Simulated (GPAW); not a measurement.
## Quasiparticle gap of NiSe2 (1T monolayer) in GPAW

Aim: the G0W0 gap of NiSe2 (1T monolayer) on LDA, step by step.

Method: LDA and many-body steps on it, plane waves, in GPAW 26.7.0.

## (1) The structure

The cell holds 3 atoms: 1 Ni and 2 Se. Its edges and angles: a = 3.620 Å, b = 3.620 Å, c = 13.900 Å, α = 90.0°, β = 90.0°, γ = 120.0°. Vacuum lies along c.

Coordinates:

```
Ni Se
1.0
     3.61982    0.00000    0.00000
    -1.80991    3.13485    0.00000
     0.00000    0.00000   13.90000
Ni Se
1 2
Cartesian
  0.0000 0.0000 6.9500
  0.0000 2.0899 8.4209
  1.8099 1.0450 5.4791
```

The start is a generated structure, not a measured one.

## (2) Relaxation

This step: GPAW 26.7.0; DFT, LDA, plane waves, PAW.

Gaps follow bond lengths, so the structure is brought to rest first.

The input, run.py:

```python
import json
import numpy as np
from gpaw.mpi import world
from ase import Atoms
from ase.constraints import FixSymmetry
from ase.filters import FrechetCellFilter
from ase.optimize import BFGS
from gpaw import GPAW, PW, FermiDirac

atoms = Atoms(['Ni', 'Se', 'Se'],
    cell=[[3.6198185600, 0.0000000000, 0.0000000000],
      [-1.8099092800, 3.1348548301, 0.0000000000],
      [0.0000000000, 0.0000000000, 13.9000000000]],
    scaled_positions=[[0.0000000000, 0.0000000000, 0.5000000000],
      [0.3333333333, 0.6666666667, 0.6058179809],
      [0.6666666667, 0.3333333333, 0.3941820191]],
    pbc=(True, True, False))
atoms.set_constraint(FixSymmetry(atoms))
atoms.calc = GPAW(mode=PW(700),
    xc='LDA',
    kpts={'size': (9, 9, 1), 'gamma': True},
    occupations=FermiDirac(0.02),
    convergence={'density': 1e-5},
    txt='relax.txt')
steps = []
opt = BFGS(FrechetCellFilter(atoms, mask=[1, 1, 0, 0, 0, 1]), logfile='bfgs.log')
opt.attach(lambda: steps.append([atoms.get_potential_energy(), atoms.cell[:], atoms.positions.copy(), atoms.get_forces()]))
converged = opt.run(fmax=0.03, steps=50)
res = {'converged': bool(converged), 'steps': steps, 'cell': atoms.cell[:], 'frac': atoms.get_scaled_positions()}

if world.rank == 0:
    with open('result.json', 'w') as f:
        json.dump(res, f, default=lambda x: x.tolist())
```

Run with:

```console
> mpirun -n 8 gpaw python run.py
```

Numbers of over 12 decimals in the logs are rounded to 6 here.

Output:

```text
Step     Time          Energy          fmax
BFGS:    0       -16.332559        2.303133
BFGS:    1       -16.617965        2.084982
BFGS:    2       -17.342625        0.800635
[...]
BFGS:    8       -17.399525        0.089072
BFGS:    9       -17.401231        0.022921
```

It took 94 s on 8 MPI ranks of Arm Neoverse V1, shared host; peak memory 1.9 GiB; 11 min of CPU time.

Relaxation path:

| step | energy less that of the first step (eV) | largest force (eV/Å) |
| --- | --- | --- |
| 1 | 0.0000 | 2.3031 |
| 2 | -0.2854 | 2.0850 |
| 3 | -1.0116 | 0.4703 |
| 4 | -1.0459 | 0.3930 |
| 5 | -1.0539 | 0.1794 |
| 6 | -1.0559 | 0.1238 |
| 7 | -1.0614 | 0.0467 |
| 8 | -1.0655 | 0.0509 |
| 9 | -1.0696 | 0.0891 |
| 10 | -1.0710 | 0.0013 |

The atoms that moved most (Å):

| atom | dx | dy | dz | length |
| --- | --- | --- | --- | --- |
| Se3 | 0.000 | 0.000 | 0.252 | 0.252 |
| Se2 | 0.000 | 0.000 | -0.252 | 0.252 |

Final coordinates:

```
Ni Se
1.0
     3.45131    0.00000    0.00000
    -1.72565    2.98892    0.00000
     0.00000    0.00000   13.90000
Ni Se
1 2
Direct
  0.00000 0.00000 0.50000
  0.33333 0.66667 0.58771
  0.66667 0.33333 0.41229
```

## (3) Ground state

The ground-state density comes first.

The input, run.py:

```python
import json
import numpy as np
from gpaw.mpi import world
from ase import Atoms
from gpaw import GPAW, PW, FermiDirac

atoms = Atoms(['Ni', 'Se', 'Se'],
    cell=[[3.4513078424, 0.0000000000, 0.0000000000],
      [-1.7256539212, 2.9889202678, 0.0000000000],
      [0.0000000000, 0.0000000000, 13.9000000000]],
    scaled_positions=[[0.0000000000, 0.0000000000, 0.5000000000],
      [0.3333333333, 0.6666666667, 0.5877119559],
      [0.6666666667, 0.3333333333, 0.4122880441]],
    pbc=(True, True, False))
calc = GPAW(mode=PW(600),
    xc='LDA',
    kpts={'size': (12, 12, 1), 'gamma': True},
    occupations=FermiDirac(0.001),
    nbands=-7,
    convergence={'density': 1e-6, 'bands': -3},
    maxiter=100,
    txt='gs.txt')
atoms.calc = calc
res = {'energy': atoms.get_potential_energy()}
kpts = calc.get_ibz_k_points()
res['kpts'] = kpts
res['eigenvalues'] = [calc.get_eigenvalues(kpt=k) for k in range(len(kpts))]
res['n_electrons'] = calc.get_number_of_electrons()
calc.write('gs.gpw')

if world.rank == 0:
    with open('result.json', 'w') as f:
        json.dump(res, f, default=lambda x: x.tolist())
```

Run with:

```console
> mpirun -n 8 gpaw python run.py
```

Output:

```text
__  _  _
 | _ |_)|_||  |
 |__||  | ||/\| - 26.7.0

Input parameters:
  mode=PW(ecut=600.0),
  convergence={'density': 1e-06, 'bands': -3},
  kpts=MonkhorstPack(size=(12, 12, 1), gamma=True),
  maxiter=100,
  nbands=-7,
  occupations=Occupations(name='fermi-dirac', width=0.001, fixmagmom=False),
  xc=XC(name='LDA')
  [... matrices ...]
Diagonalizing LCAO Hamiltonian
Converting LCAO to pw mode

         Se

       Ni
            Se

Atoms  # Å, Bohr magnetons
|   | symbol |         x |        y |        z |    initial magnetic moments |
| 0 |     Ni |  0.000000 | 0.000000 | 6.950000 | ( 0.0000,  0.0000,  0.0000) |
| 1 |     Se | -0.000000 | 1.992614 | 8.169196 | ( 0.0000,  0.0000,  0.0000) |
| 2 |     Se |  1.725654 | 0.996307 | 5.730804 | ( 0.0000,  0.0000,  0.0000) |

Unit cell  # Å
| periodic |         x |        y |         z |   lengths |     angles |
|      yes |  3.451308 | 0.000000 |  0.000000 |  3.451308 |  90.000000 |
|      yes | -1.725654 | 2.988920 |  0.000000 |  3.451308 |  90.000000 |
|       no |  0.000000 | 0.000000 | 13.900000 | 13.900000 | 120.000000 |

Number of symmetries: 12
Symmetry operations  # r_c * U_cc + t_c -> r_c
|    | kind |            matrix            |
|  0 |  σ   |  1, 1, 0,  0,-1, 0,  0, 0, 1 |
|  1 |  S6  |  1, 1, 0, -1, 0, 0,  0, 0,-1 |
|  2 |  E   |  1, 0, 0,  0, 1, 0,  0, 0, 1 |
|  3 |  C2  |  1, 0, 0, -1,-1, 0,  0, 0,-1 |
|  4 |  C2  |  0, 1, 0,  1, 0, 0,  0, 0,-1 |
|  5 |  C3  |  0, 1, 0, -1,-1, 0,  0, 0, 1 |
|  6 |  S6  |  0,-1, 0,  1, 1, 0,  0, 0,-1 |
|  7 |  σ   |  0,-1, 0, -1, 0, 0,  0, 0, 1 |
|  8 |  σ   | -1, 0, 0,  1, 1, 0,  0, 0, 1 |
|  9 |  i   | -1, 0, 0,  0,-1, 0,  0, 0,-1 |
| 10 |  C3  | -1,-1, 0,  1, 0, 0,  0, 0, 1 |
| 11 |  C2  | -1,-1, 0,  0, 1, 0,  0, 0,-1 |

BZ-sampling:
  Number of BZ points: 144
  Number of IBZ points: 19

  Monkhorst-Pack size: [12, 12, 1]
  Monkhorst-Pack shift: [0.041667, 0.041667, 0.0]

K-points  # in reciprocal-cell coordinates
|     |                                coordinates |     weight |
|   0 | ( -0.00000000,  -0.00000000,   0.00000000) | 0.00694444 |
|   1 | (  0.08333333,  -0.00000000,   0.00000000) | 0.04166667 |
|   2 | (  0.16666667,  -0.08333333,   0.00000000) | 0.04166667 |
|   3 | (  0.16666667,  -0.00000000,   0.00000000) | 0.04166667 |
|   4 | (  0.25000000,  -0.08333333,   0.00000000) | 0.08333333 |
|   5 | (  0.25000000,  -0.00000000,   0.00000000) | 0.04166667 |
|   6 | (  0.33333333,  -0.16666667,   0.00000000) | 0.04166667 |
|   7 | (  0.33333333,  -0.08333333,   0.00000000) | 0.08333333 |
|   8 | (  0.33333333,  -0.00000000,   0.00000000) | 0.04166667 |
|   9 | (  0.33333333,   0.33333333,   0.00000000) | 0.01388889 |
| ... |                                            |            |
|  18 | (  0.50000000,   0.50000000,   0.00000000) | 0.02083333 |

Plane wave coefficients: 4802
Cutoff: 600.0 eV

Spin-components: 1 (collinear spins)
Bands:           21
Projectors:      16
Spin-degeneracy: 2
Datatype:        complex128

  Storage: CPU
  Wave functions: 30_151_632 bytes (3_768_954 per core)
  Projectors: 33_023_216 bytes (4_127_902 per core)
  [... matrices ...]
Parallelization:
  kpt:    4
  domain: 2
  band:   1

Density:
  Valence electrons: 28.0
  Components: 1
  Grid points: [20 20 80]
  Charge: 0.0  # |e|

Potential:
  Grid points: [20 20 80]

species:
  Ni:
    name:    Nickel
    Z:       28.0
    valence: 16
    core:    12
    charge:  0.0  # [|e|]
    compensation charges:
      type: gauss
      rc: 0.36  # [Å]
      lmax: 2
    cutoffs:
      filter: 2.14  # [Å]
      core: 1.98  # [Å]
    projectors
    | kind |    occ | energy [eV] | rcut [Å] |
    |   4s |  2.000 |      -5.858 |    1.164 |
    |   3p |  6.000 |     -71.266 |    1.207 |
    |   4p |  0.000 |      -1.338 |    1.207 |
    |   3d |  8.000 |      -9.141 |    1.138 |
    |    s |        |      21.353 |    1.164 |
    |    d |        |      18.071 |    1.138 |

    Using partial waves for Ni as LCAO basis

  Se:
    name:    Selenium
    Z:       34.0
    valence: 6
    core:    28
    charge:  0.0  # [|e|]
    compensation charges:
      type: gauss
      rc: 0.27  # [Å]
      lmax: 2
    cutoffs:
      filter: 1.77  # [Å]
      core: 2.67  # [Å]
    projectors
    | kind |    occ | energy [eV] | rcut [Å] |
    |   4s |  2.000 |     -17.472 |    0.847 |
    |   4p |  4.000 |      -6.656 |    1.005 |
    |    s |        |       9.739 |    0.847 |
    |    p |        |      20.555 |    1.005 |
    |    d |        |       0.000 |    0.847 |

    Using partial waves for Se as LCAO basis

Reference energy: -173334.943151  # eV

eigensolver:
  PPCG
  Converge bands: -3
  niter=2

density mixing:
  MSR1-Mixer
  Pratt-step length: 0.05
  Maximum mixing coefficient: 0.75
  Old densities: 10
  SVD Regularization: 0.005
  Good broyden scale: 1.0
  Trust region scale: 1.0
  Backstep threshold: 4.0
  History deletion threshold: 6.0
  Fourier metric: weight=20.0, sigma=0.015

occupation numbers:
  Fermi-Dirac:
    width: 0.0010  # eV

poisson solver:
  ecut: 4800.0  # eV

xc functional:
  name: None

Initialization done in: 2.580 s

convergence criteria:
- Maximum integral of absolute [dens]ity change: 1e-06 electrons / valence electron
- Maximum [total energy] change in last 3 cyles: 0.0005 eV / valence electron
- Maximum integral of absolute [eigenst]ate change: 4e-08 eV^2 / valence electron
maximum number of iterations: 100

SCF iterations
|iter     |     time |      energy | eigst |  dens |
|iter:   1|  |  -18.390836 | +1.01 |       |
|iter:   2|  |  -17.824138 | -0.33 | -1.12 |
|iter:   3|  |  -17.513461 | -1.09 | -1.26 |
|iter:   4|  |  -17.460272 | -2.32 | -1.51 |
|iter:   5|  |  -17.406966 | -2.23 | -1.63 |
|iter:   6|  |  -17.402367 | -3.04 | -2.07 |
|iter:   7|  |  -17.401950c| -3.73 | -2.47 |
|iter:   8|  |  -17.401956c| -4.49 | -2.95 |
|iter:   9|  |  -17.401943c| -5.04 | -3.52 |
|iter:  10|  |  -17.401943c| -5.66 | -4.30 |
|iter:  11|  |  -17.401944c| -6.16 | -4.77 |
|iter:  12|  |  -17.401944c| -6.65 | -5.42 |
|iter:  13|  |  -17.401944c| -7.08 | -5.77 |
|iter:  14|  |  -17.401944c| -7.44c| -6.33c|

Converged in 14 steps
SCF loop duration: 10.247 s (0.732 s/step)
Energy contributions relative to reference atoms: (reference = -173334.943151)
  [... matrices ...]
Energy contributions:
  Kinetic:          20.746757
  Coulomb:         -17.871884
  Zero:              0.040803
  External:          0.000000
  Xc:              -20.317619
  Entropy:          -0.000000
  Spinorbit:         0.000000
  ----------------------------
  Free energy:     -17.401944
  Extrapolated:    -17.401944

dipole moment: (-3.572764, -6.188210, 0.000108)  # |e|*Ang

Fermi level: -0.351
Eigenvalues  # (at kpt = [-0.000, -0.000, 0.000])
| band index |      eig [eV] | occ [0-2] |
|          0 |       -64.704 |     2.000 |
|        ... |               |           |
|          6 |        -4.992 |     2.000 |
|          7 |        -4.992 |     2.000 |
|          8 |        -3.234 |     2.000 |
|          9 |        -3.232 |     2.000 |
|         10 |        -2.248 |     2.000 |
|         11 |        -1.549 |     2.000 |
|         12 |        -0.444 |     2.000 |
|         13 |        -0.444 |     2.000 |
|         14 |         1.276 |     0.000 |
|         15 |         1.276 |     0.000 |
|         16 |         3.766 |     0.000 |
|         17 |         4.398 |     0.000 |
|         18 |         5.110 |     0.000 |
|         19 |         5.588 |     0.000 |
|         20 |         7.281 |     0.000 |

Gap: 0.122 eV
Transition (v -> c):
  (s=0, k=0, n=13, [-0.00, -0.00, 0.00]) -> (s=0, k=15, n=14, [0.50, 0.25, 0.00])
Direct/indirect transitions are different
Direct gap: 0.880 eV
Transition at: (s=0, k=3, n=13, [0.17, -0.00, 0.00])
vacuum-level: 4.668  # V
# Writing to gs.gpw (mode='')
  [... matrices ...]
```

The job ended after 16 s (8 MPI ranks; peak memory 1.4 GiB; 1.7 min of CPU time).

Numbers from this step:

- total energy: -17.40 eV
- gap: 0.1216 eV
- k of the valence top: 0, 0, 0
- k of the conduction bottom: 0.5, 0.25, 0
- least direct gap: 0.8798 eV

The gap is indirect, with the least direct gap 0.76 eV higher.

## (4) Empty states on the mesh, 9×9×1 mesh, 242 bands

The sums over transitions need many empty states on a uniform mesh; this step solves for them.

The input, run.py:

```python
import json
import numpy as np
from gpaw.mpi import world
from gpaw import GPAW

calc = GPAW('gs.gpw').fixed_density(kpts={'size': (9, 9, 1), 'gamma': True},
    nbands=282,
    convergence={'bands': 242},
    txt='nscf.txt')
calc.write('full.gpw', mode='all')
res = {}
kpts = calc.get_ibz_k_points()
res['kpts'] = kpts
res['eigenvalues'] = [calc.get_eigenvalues(kpt=k) for k in range(len(kpts))]
res['n_electrons'] = calc.get_number_of_electrons()

if world.rank == 0:
    with open('result.json', 'w') as f:
        json.dump(res, f, default=lambda x: x.tolist())
```

Run with:

```console
> mpirun -n 8 gpaw python run.py
```

Output:

```text
Diagonalizing LCAO Hamiltonian
Converting LCAO to pw mode
convergence criteria:
- Maximum integral of absolute [eigenst]ate change: 4e-08 eV^2 / valence electron
maximum number of iterations: 100

SCF iterations
|iter     |     time |      energy | eigst |  dens |
|iter:   1|  |             | +4.64 |       |
|iter:   2|  |             | +3.40 |       |
|iter:   3|  |             | +2.28 |       |
[...]
|iter:  15|  |             | -6.90 |       |
|iter:  16|  |             | -7.30 |       |
|iter:  17|  |             | -7.55c|       |
SCF steps: 17
  __  _  _
 | _ |_)|_||  |
 |__||  | ||/\| - 26.7.0

Input parameters:
  mode=PW(ecut=600.0),
  convergence={'bands': 242},
  gpts=array([20, 20, 80]),
  kpts=MonkhorstPack(size=(9, 9, 1), gamma=True),
  maxiter=100,
  nbands=282,
  occupations=Occupations(name='fermi-dirac', width=0.001, fixmagmom=False),
  parallel={},
  xc=XC(name='LDA')
# Writing to full.gpw (mode='all')
  [... matrices ...]

timing:  # [seconds]
  Total: 0.310  # ━━━━━━━━━━━━━━━━━━━━━━━━━━━━━━━━━━━━━━━━━━━━━━━━━━━━━━━━━━━
```

It took 2.5 min on 8 MPI ranks; peak memory 1.9 GiB; 16 min of CPU time.

Numbers from this step:

```yaml
gap: 0.1093 eV
k_of_the_valence_top: 0, 0, 0
k_of_the_conduction_bottom: 0.2222, 0, 0
least_direct_gap: 0.7483 eV
k_points_computed: 12
lowest_point_of_the_top_converged_band_above_the_valence_top: 75.1966 eV
```

On this mesh the gap is 0.109 eV.

[end of part 1 of 2]

[Paths, hosts, dates, memory and timing lines, banners, echoed tables and standing remarks are left out of the program output.]

[Logs are printed without paths, hosts, clocks, repeated set-up lines and the standing remarks that a program may print on its own settings, such as how far it seeks lower states.]

[Runs of the session that timed out or met a known fault of the program may be left out.]

[Hosts, paths, dates, database ids (printed as entryN), source tags and the programs' standing remarks are cut or masked in the printed files.]
